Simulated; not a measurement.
# S on Ta(100): change of the work function, part 5 of 5

How does S on the bridge site change the work function of Ta(100) as the layer fills?

Plane-wave DFT, PBE, built-in PAW.

So far, work function, upper face (eV): step 2 (the clean slab) 3.77; step 5 (the covered slab, k-mesh 9×9×1, coverage 1 ML) 5.79; step 7 (the slab at 0.25 ML, atoms frozen) 4.54; step 8 (the substrate of the 0.25 ML cell alone) 3.82; step 9 (the adsorbate layer of the 0.25 ML cell alone) 5.99.

### Step 11. Varying the input

This step: plane-wave DFT, PBE, built-in PAW.

System of this step: Ta5S (S/Ta(100)). The cell holds 6 atoms: 5 Ta and 1 S. Its edges and angles: a = 3.310 Å, b = 3.310 Å, c = 26.821 Å, α = 90.0°, β = 90.0°, γ = 90.0°. Vacuum lies along c.

A run with a changed input: it repeats the earlier run at 1 ML with basis.ecutwfc to 14.7 Ry.

Contents of input.yaml:

```yaml
crystal:
  lattice:
    - [3.31, 0.0, 0.0]
    - [0.0, 3.31, 0.0]
    - [0.0, 0.0, 26.8213948339]
  atoms:
    - { symbol: Ta, position: [0.0, 0.0, 0.3355530186] }
    - { symbol: Ta, position: [0.5, 0.5, 0.3972574904] }
    - { symbol: Ta, position: [0.0, 0.0, 0.4594529712] }
    - { symbol: Ta, position: [0.5, 0.5, 0.5224351553] }
    - { symbol: Ta, position: [0.0, 0.0, 0.576228501] }
    - { symbol: S, position: [0.5, 0.0, 0.6644469814] }
kpoints:
  mp_grid: { grid: [9, 9, 1] }
hamiltonian:
  xc: pbe
scf:
  occupations: { method: fermi_dirac, width: 0.1 }
  convergence: { dr2_threshold: 1.0e-08 }
efield:
  axis: 3
  dipole_correction: true
  ramp_position: 0.97
  ramp_width: 0.06
relax:
  f_tol: 0.02
  max_steps: 60
  constraints: [{ sites: [0, 1] }]
output:
  bader: true
  write_potential: true
  write_density: true
  volumetric_format: npy
basis:
  ecutwfc: "14.7 Ry"
```

On the command line:

```bash
dft run input.yaml --threads 4 --pin off --max-ram 12288MiB --backend cpu --events-out ev --progress --plain --runs-dir out
```

Numbers of over 12 decimals in the logs are rounded to 6 here.

Output:

```text
Warning: basis.ecutwfc = 200.003689 eV is below the records' recommended 420 eV, and the density's cutoff is lower with it unless basis.ecutrho_ratio is high enough to keep the records' density cutoff: compare with a run at a higher cutoff
[...]
Crystal: 6 atoms, lattice volume = 293.858 Å³
Basis set: ecut = 200.003689 eV, 1913 PW (Γ), exchange–correlation on 32×32×250 points (8 copies of the dense FFT grid, shifted against one another)
Bands: 43, of which v1, the nominal top of the filled ones, is band 36 counted from 1 (35 counted from 0)
Symmetry: 4 space group operations
[...]
k-points: 25 of 81
[...]
SCF iter   1: F=—  HF=-50553.954524 eV  |F-HF|=—  |Δ(HF+E_count)|=         —  Δρ=1.84e-2  dr2=1.78e0  ethr=1.77e-3  p=-0.157 e·Å  D=-9.66e-2 V/Å  ΔV_dip=2.59 eV  dr2_dipole=1.15e-1  V_vac-E_F(+/−)=6.62/4.03 eV  ⟨swp⟩=8.1  Hψ=5001  notcnv=0
[...]
SCF iter  10: F=-50553.725538 eV  HF=-50553.725538 eV  |F-HF|=7.49e-10  |Δ(HF+E_count)|=   1.12e-8  Δρ=4.36e-7  dr2=1.89e-9  ethr=1.41e-11  p=-0.149 e·Å  D=-9.16e-2 V/Å  ΔV_dip=2.46 eV  dr2_dipole=3.92e-11  V_vac-E_F(+/−)=6.49/4.04 eV  ⟨swp⟩=7.9  Hψ=7830  notcnv=0
WARN: efield: at this solve's end the planar-averaged density reaches 3.27e-5 e/Å³ inside the ramp window [0.9327, 0.0673] (bound 1e-5 e/Å³), and -1.89e-5 e/Å³ on another of its planes; by the running means of the window's planes the mean density over a ramp is at most 1.34e-5 e/Å³, which is held to the bound (the quickstart, § The vacuum guard, A window that rings); the window's nearer edge stands 7.20 Å from this s [...]
SCF 1 converged in 10 iterations: F = -50553.725538 eV  dr2 = 1.89e-9
[...]
relax step   1: F+E_penalty+E_count = -50553.72553758 eV  Δ(F+E_penalty+E_count) = +0.000e0 eV  max|allowed force component| = 3.788e0 eV/Å  Δτ_max = 0.0000 Å  (10 SCF iters, accepted)
[...]
SCF iter  10: F=-50554.689601 eV  HF=-50554.689601 eV  |F-HF|=3.41e-9  |Δ(HF+E_count)|=   4.69e-8  Δρ=4.25e-7  dr2=1.51e-9  ethr=1.41e-11  p=-0.142 e·Å  D=-8.76e-2 V/Å  ΔV_dip=2.35 eV  dr2_dipole=7.92e-11  V_vac-E_F(+/−)=6.37/4.02 eV  ⟨swp⟩=10.0  Hψ=7446  notcnv=0
SCF 2 converged in 10 iterations: F = -50554.689601 eV  dr2 = 1.51e-9
relax step   2: F+E_penalty+E_count = -50554.68960130 eV  Δ(F+E_penalty+E_count) = -9.641e-1 eV  max|allowed force component| = 2.401e0 eV/Å  Δτ_max = 0.1950 Å  (10 SCF iters, accepted)
[...]
SCF iter  10: F=-50555.159162 eV  HF=-50555.159162 eV  |F-HF|=4.44e-9  |Δ(HF+E_count)|=   3.40e-8  Δρ=4.07e-7  dr2=1.00e-9  ethr=1.41e-11  p=-0.106 e·Å  D=-6.55e-2 V/Å  ΔV_dip=1.76 eV  dr2_dipole=3.01e-11  V_vac-E_F(+/−)=5.78/4.02 eV  ⟨swp⟩=9.2  Hψ=7086  notcnv=0
[...]
SCF 3 converged in 10 iterations: F = -50555.159162 eV  dr2 = 1.00e-9
relax step   3: F+E_penalty+E_count = -50555.15916212 eV  Δ(F+E_penalty+E_count) = -4.696e-1 eV  max|allowed force component| = 2.850e-1 eV/Å  Δτ_max = 0.1969 Å  (10 SCF iters, accepted)
[...]
relax step   4: F+E_penalty+E_count = -50555.16301712 eV  Δ(F+E_penalty+E_count) = -3.855e-3 eV  max|allowed force component| = 9.260e-2 eV/Å  Δτ_max = 0.0646 Å  (9 SCF iters, accepted)
SCF iter   1: F=—  HF=-50555.167184 eV  |F-HF|=—  |Δ(HF+E_count)|=         —  Δρ=1.23e-3  dr2=2.27e-2  ethr=2.45e-4  p=-0.110 e·Å  D=-6.77e-2 V/Å  ΔV_dip=1.82 eV  dr2_dipole=7.63e-4  V_vac-E_F(+/−)=5.83/4.01 eV  ⟨swp⟩=2.0  Hψ=1969  notcnv=0
[...]
SCF iter   8: F=-50555.164162 eV  HF=-50555.164162 eV  |F-HF|=1.42e-8  |Δ(HF+E_count)|=   7.72e-8  Δρ=6.70e-7  dr2=2.74e-9  ethr=1.41e-11  p=-0.110 e·Å  D=-6.75e-2 V/Å  ΔV_dip=1.81 eV  dr2_dipole=2.39e-11  V_vac-E_F(+/−)=5.83/4.02 eV  ⟨swp⟩=9.6  Hψ=7340  notcnv=0
[...]
SCF 5 converged in 8 iterations: F = -50555.164162 eV  dr2 = 2.74e-9
relax step   5: F+E_penalty+E_count = -50555.16416165 eV  Δ(F+E_penalty+E_count) = -1.145e-3 eV  max|allowed force component| = 8.153e-3 eV/Å  Δτ_max = 0.0199 Å  (8 SCF iters, accepted)
[...]
SCF converged after 8 iterations
Free energy (F): -50555.164162 eV
[...]
Internal energy: -50554.946132 eV  (E = F + TS)
E sigma→0 (E₀):  -50555.055147 eV
Entropy (-TS):   -0.218030 eV (-36.338 meV/atom)
Fermi energy:    3.243949 eV
Dipole field:    D = -0.067491 V/Å  (p = -0.109603 e·Å, saw-weighted, corrected)
Work function:   Φ+ = 5.8288 eV   Φ− = 4.0194 eV
[...]
Vacuum region:   at the solve's end the planar-averaged density reaches 2.63e-5 e/Å³ inside the ramp window [0.9327, 0.0673] (bound 1e-5 e/Å³), and -1.12e-5 e/Å³ on another of its planes; by the running means of the window's planes the mean density over a ramp is at most 1.22e-5 e/Å³, which is held to the bound (the quickstart, § The vacuum guard, A window that rings)
[...]
--- Forces (eV/Å), atoms counted from 1 ---
  atom   1  Ta     0.00000000     0.00000000     1.11699176
  atom   2  Ta    -0.00000000     0.00000000    -1.12206302
  atom   3  Ta    -0.00000000     0.00000000    -0.00050664
  atom   4  Ta    -0.00000000     0.00000000    -0.00815337
  atom   5  Ta     0.00000000     0.00000000     0.00708654
  atom   6  S      0.00000000     0.00000000     0.00681509
  max |Σ_I F_I| component: 1.70e-4 eV/Å
--- Band table (eV; the first three rows and the last of 25) ---
  k-point 0: bands = [... 32 lower, 3.1728, 3.6501, 3.6572, 3.9300, 4.0155, 4.0157, 4.0573, 4.8411, ... 3 higher]
  k-point 1: bands = [... 32 lower, 3.0389, 3.4014, 3.4768, 3.4855, 3.9573, 4.2380, 4.2732, 4.4509, ... 3 higher]
  k-point 2: bands = [... 32 lower, 2.7512, 2.9507, 2.9576, 3.3506, 3.7870, 4.1642, 4.1798, 4.3979, ... 3 higher]
  k-point 24: bands = [... 32 lower, 1.9946, 2.2830, 2.7652, 3.2689, 3.5074, 4.8290, 5.1152, 5.1762, ... 3 higher]
--- Relaxed structure (5 steps of the walk, 5 accepted, 0 SCFs on fresh bases) ---
  F+E_penalty+E_count = -50555.16416165 eV   max|allowed force component| = 8.153e-3 eV/Å
  atoms:
    - { symbol: Ta, position: [0.0, 0.0, 0.335553] }
    - { symbol: Ta, position: [0.5, 0.5, 0.397257] }
    - { symbol: Ta, position: [-6.379512792165265e-19, 0.0, 0.458980] }
    - { symbol: Ta, position: [0.5, 0.5, 0.521410] }
    - { symbol: Ta, position: [1.539939440345685e-17, 0.0, 0.587640] }
    - { symbol: S, position: [0.5, 0.0, 0.651289] }
--- Bader charges: 6 sites ---
  site symbol  charge [e]  shift [e]
     0     Ta     -0.1694     0.0000
     1     Ta      0.1121     0.0000
     2     Ta      0.0734     0.0000
     3     Ta     -0.0240     0.0000
     4     Ta      0.7568     0.0012
     5      S     -0.7489     0.0012
  estimated error of the sums over rays = 1.0e-3 e
```

Wall time 38 s (4 threads of Arm Neoverse V1, shared host); peak memory 0.41 GiB.

```tsv
quantity	this run	earlier run	difference
work function, upper face (eV)	5.829	5.789	0.039
work function, lower face (eV)	4.019	3.980	0.039
dipole along the normal (e·Å)	-0.1096	-0.1096	-3.8e-5
```

What moves beyond 0.01 in its unit (for the dipole 0.5 % and 5e-5 e·Å): work function, lower face (+0.0395 eV) and work function, upper face (+0.0393 eV).

With this change the program also warns of density in the ramp of the sawtooth; these numbers are not the system's.

### Step 12. Varying the input

System of this step: Ta(100). The cell holds 5 atoms: 5 Ta. Cell: a = 3.310 Å, b = 3.310 Å, c = 24.620 Å, α = 90.0°, β = 90.0°, γ = 90.0°. Vacuum lies along c.

Another changed input: it repeats the earlier run at 0 ML with kpoints.mp_grid.grid from [9, 9, 1] to [7, 7, 1] and kpoints.mp_grid.shift to [0.5, 0.5, 0.0].

input.yaml, the sections that differ from step 11:

```yaml
crystal:
  lattice:
    - [3.31, 0.0, 0.0]
    - [0.0, 3.31, 0.0]
    - [0.0, 0.0, 24.62]
  atoms:
    - { symbol: Ta, position: [0.0, 0.0, 0.3655564582] }
    - { symbol: Ta, position: [0.5, 0.5, 0.4327782291] }
    - { symbol: Ta, position: [0.0, 0.0, 0.5] }
    - { symbol: Ta, position: [0.5, 0.5, 0.5672217709] }
    - { symbol: Ta, position: [0.0, 0.0, 0.6344435418] }
kpoints:
  mp_grid: { grid: [7, 7, 1], shift: [0.5, 0.5, 0.0] }
output:
  write_potential: true
  write_density: true
  volumetric_format: npy
# hamiltonian, scf, efield, relax: as in step 11
# basis: removed
```

Output:

```text
[...]
Crystal: 5 atoms, lattice volume = 269.739 Å³
Basis set: ecut = 420 eV, 5323 PW (Γ), exchange–correlation on 48×48×360 points (8 copies of the dense FFT grid, shifted against one another)
Bands: 39, of which v1, the nominal top of the filled ones, is band 33 counted from 1 (32 counted from 0)
Symmetry: 8 space group operations
k-points: 10 of 49
[...]
SCF iter   1: F=—  HF=-49657.663052 eV  |F-HF|=—  |Δ(HF+E_count)|=         —  Δρ=7.47e-3  dr2=1.94e0  ethr=1.77e-3  p=-0.000 e·Å  D=-5.18e-14 V/Å  ΔV_dip=0.00 eV  dr2_dipole=2.59e-7  V_vac-E_F(+/−)=4.07/4.07 eV  ⟨swp⟩=8.6  Hψ=1862  notcnv=0
[...]
SCF iter   9: F=-49657.586476 eV  HF=-49657.586476 eV  |F-HF|=1.10e-9  |Δ(HF+E_count)|=   2.92e-8  Δρ=4.98e-7  dr2=3.26e-9  ethr=1.54e-11  p=0.000 e·Å  D=8.38e-8 V/Å  ΔV_dip=-0.00 eV  dr2_dipole=1.20e-13  V_vac-E_F(+/−)=3.97/3.97 eV  ⟨swp⟩=10.4  Hψ=2822  notcnv=0
SCF 1 converged in 9 iterations: F = -49657.586476 eV  dr2 = 3.26e-9
[...]
relax step   1: F+E_penalty+E_count = -49657.58647588 eV  Δ(F+E_penalty+E_count) = +0.000e0 eV  max|allowed force component| = 1.484e0 eV/Å  Δτ_max = 0.0000 Å  (9 SCF iters, accepted)
[...]
SCF iter   1: F=—  HF=-49657.962988 eV  |F-HF|=—  |Δ(HF+E_count)|=         —  Δρ=1.61e-2  dr2=6.36e0  ethr=3.10e-3  p=-0.000 e·Å  D=-5.57e-7 V/Å  ΔV_dip=0.00 eV  dr2_dipole=1.14e0  V_vac-E_F(+/−)=4.07/4.07 eV  ⟨swp⟩=7.2  Hψ=1149  notcnv=0
[...]
SCF iter  10: F=-49657.600802 eV  HF=-49657.600802 eV  |F-HF|=1.51e-9  |Δ(HF+E_count)|=   3.97e-9  Δρ=4.77e-7  dr2=1.10e-9  ethr=1.54e-11  p=0.022 e·Å  D=1.47e-2 V/Å  ΔV_dip=-0.36 eV  dr2_dipole=1.31e-10  V_vac-E_F(+/−)=3.63/3.99 eV  ⟨swp⟩=11.2  Hψ=2854  notcnv=0
SCF 2 converged in 10 iterations: F = -49657.600802 eV  dr2 = 1.10e-9
[...]
relax step   2: F+E_penalty+E_count = -49657.60080198 eV  Δ(F+E_penalty+E_count) = -1.433e-2 eV  max|allowed force component| = 2.018e0 eV/Å  Δτ_max = 0.1949 Å  (10 SCF iters, accepted)
SCF iter   1: F=—  HF=-49657.948724 eV  |F-HF|=—  |Δ(HF+E_count)|=         —  Δρ=1.21e-2  dr2=5.61e0  ethr=3.10e-3  p=0.022 e·Å  D=1.47e-2 V/Å  ΔV_dip=-0.36 eV  dr2_dipole=1.27e0  V_vac-E_F(+/−)=3.57/3.93 eV  ⟨swp⟩=5.6  Hψ=1001  notcnv=0
[...]
SCF iter   9: F=-49657.748608 eV  HF=-49657.748608 eV  |F-HF|=4.26e-9  |Δ(HF+E_count)|=   1.11e-8  Δρ=1.22e-6  dr2=8.05e-9  ethr=1.54e-11  p=0.012 e·Å  D=8.14e-3 V/Å  ΔV_dip=-0.20 eV  dr2_dipole=4.72e-11  V_vac-E_F(+/−)=3.76/3.96 eV  ⟨swp⟩=9.2  Hψ=3227  notcnv=0
SCF 3 converged in 9 iterations: F = -49657.748608 eV  dr2 = 8.05e-9
relax step   3: F+E_penalty+E_count = -49657.74860772 eV  Δ(F+E_penalty+E_count) = -1.478e-1 eV  max|allowed force component| = 1.924e-1 eV/Å  Δτ_max = 0.1679 Å  (9 SCF iters, accepted)
[...]
relax step   4: F+E_penalty+E_count = -49657.75071700 eV  Δ(F+E_penalty+E_count) = -2.109e-3 eV  max|allowed force component| = 6.577e-2 eV/Å  Δτ_max = 0.0459 Å  (8 SCF iters, accepted)
SCF iter   1: F=—  HF=-49657.752510 eV  |F-HF|=—  |Δ(HF+E_count)|=         —  Δρ=1.15e-3  dr2=3.08e-2  ethr=6.48e-4  p=0.012 e·Å  D=8.15e-3 V/Å  ΔV_dip=-0.20 eV  dr2_dipole=4.07e-3  V_vac-E_F(+/−)=3.77/3.98 eV  ⟨swp⟩=2.5  Hψ=604  notcnv=0
[...]
SCF iter   7: F=-49657.751456 eV  HF=-49657.751456 eV  |F-HF|=3.03e-9  |Δ(HF+E_count)|=   3.53e-8  Δρ=5.97e-7  dr2=2.25e-9  ethr=1.54e-11  p=0.013 e·Å  D=8.48e-3 V/Å  ΔV_dip=-0.21 eV  dr2_dipole=2.92e-10  V_vac-E_F(+/−)=3.76/3.97 eV  ⟨swp⟩=11.6  Hψ=3030  notcnv=0
SCF 5 converged in 7 iterations: F = -49657.751456 eV  dr2 = 2.25e-9
relax step   5: F+E_penalty+E_count = -49657.75145579 eV  Δ(F+E_penalty+E_count) = -7.388e-4 eV  max|allowed force component| = 6.284e-3 eV/Å  Δτ_max = 0.0182 Å  (7 SCF iters, accepted)
[...]
SCF converged after 7 iterations
Free energy (F): -49657.751456 eV
[...]
Internal energy: -49657.602310 eV  (E = F + TS)
E sigma→0 (E₀):  -49657.676883 eV
Entropy (-TS):   -0.149145 eV (-29.829 meV/atom)
Fermi energy:    3.900591 eV
Dipole field:    D = 0.008458 V/Å  (p = 0.012608 e·Å, saw-weighted, corrected)
Work function:   Φ+ = 3.7629 eV   Φ− = 3.9711 eV
[...]
--- Forces (eV/Å), atoms counted from 1 ---
  atom   1  Ta     0.00000000     0.00000000     1.41148398
  atom   2  Ta    -0.00000000     0.00000000    -1.40476776
  atom   3  Ta    -0.00000000     0.00000000    -0.00628384
  atom   4  Ta     0.00000000     0.00000000     0.00409055
  atom   5  Ta     0.00000000     0.00000000    -0.00449978
  max |Σ_I F_I| component: 2.32e-5 eV/Å
--- Band table (eV; the first three rows and the last of 10) ---
  k-point 0: bands = [... 29 lower, 3.8200, 4.0289, 4.1182, 4.2656, 4.4490, 4.6173, 4.7534, 4.8825, ... 2 higher]
  k-point 1: bands = [... 29 lower, 3.3726, 3.4460, 3.4980, 4.1882, 4.2307, 4.3270, 4.8207, 5.2258, ... 2 higher]
  k-point 2: bands = [... 29 lower, 3.0262, 3.2207, 3.6601, 3.8045, 3.9650, 4.4407, 4.9512, 5.5601, ... 2 higher]
  k-point 9: bands = [... 29 lower, 2.7407, 2.7407, 3.8021, 3.8021, 5.8738, 5.8738, 6.2822, 6.2822, ... 2 higher]
--- Relaxed structure (5 steps of the walk, 5 accepted, 0 SCFs on fresh bases) ---
  F+E_penalty+E_count = -49657.75145579 eV   max|allowed force component| = 6.284e-3 eV/Å
  atoms:
    - { symbol: Ta, position: [0.0, 0.0, 0.3655564582] }
    - { symbol: Ta, position: [0.5, 0.5, 0.4327782291] }
    - { symbol: Ta, position: [0, 0.0, 0.500432] }
    - { symbol: Ta, position: [0.5, 0.5, 0.569029] }
    - { symbol: Ta, position: [0, 0.0, 0.627586] }
```

It took 12 s on 4 threads; peak memory 0.55 GiB; 46 s of CPU time.

```tsv
quantity	this run	earlier run	difference
work function, upper face (eV)	3.763	3.765	-0.0026
work function, lower face (eV)	3.971	3.964	0.0071
dipole along the normal (e·Å)	0.01261	0.01202	5.9e-4
```

What moves beyond 0.01 in its unit (for the dipole 0.5 % and 5e-5 e·Å): dipole along the normal (+0.000585 e·Å).

The change shows in the results, which are not taken further.

### Step 13. Summary of results

```json
{
 "work function of the clean face": "3.77 eV",
 "work function at 0.25 ML": "4.54 eV",
 "work function at 0.5 ML": "5.24 eV",
 "work function at 1 ML": "5.79 eV",
 "dipole per adsorbate at 0.25 ML, positive end outwards": "-0.88 D",
 "step of the potential from the moved charge at 0.25 ML, upper less lower side, atoms held": "0.698 eV"
}
```

In words: S raises the work function of Ta(100) at the lowest coverage, by 0.77 eV: the adsorbate layer has its negative end outwards. The dipole per adsorbate falls from 0.88 to 0.58 D as the layer fills. Neighbouring dipoles depolarise each other, and heights and bonding change with coverage too. The slab has 5 layers, at the tabulated experimental lattice constant, one starting site was run, and quantum-size effects of a slab this thin can reach one or two tenths of an eV.

[Logs are printed without paths, hosts, clocks, repeated set-up lines and the standing remarks that a program may print on its own settings, such as how far it seeks lower states.]

[Hosts, paths, dates, database ids (printed as entryN), source tags and the programs' standing remarks are cut or masked in the printed files.]

[Maps of the electrostatic potential energy from the program leave out the sawtooth potential of an applied field or a dipole correction, so their vacuum need not be flat; planar profiles and work functions include it.]
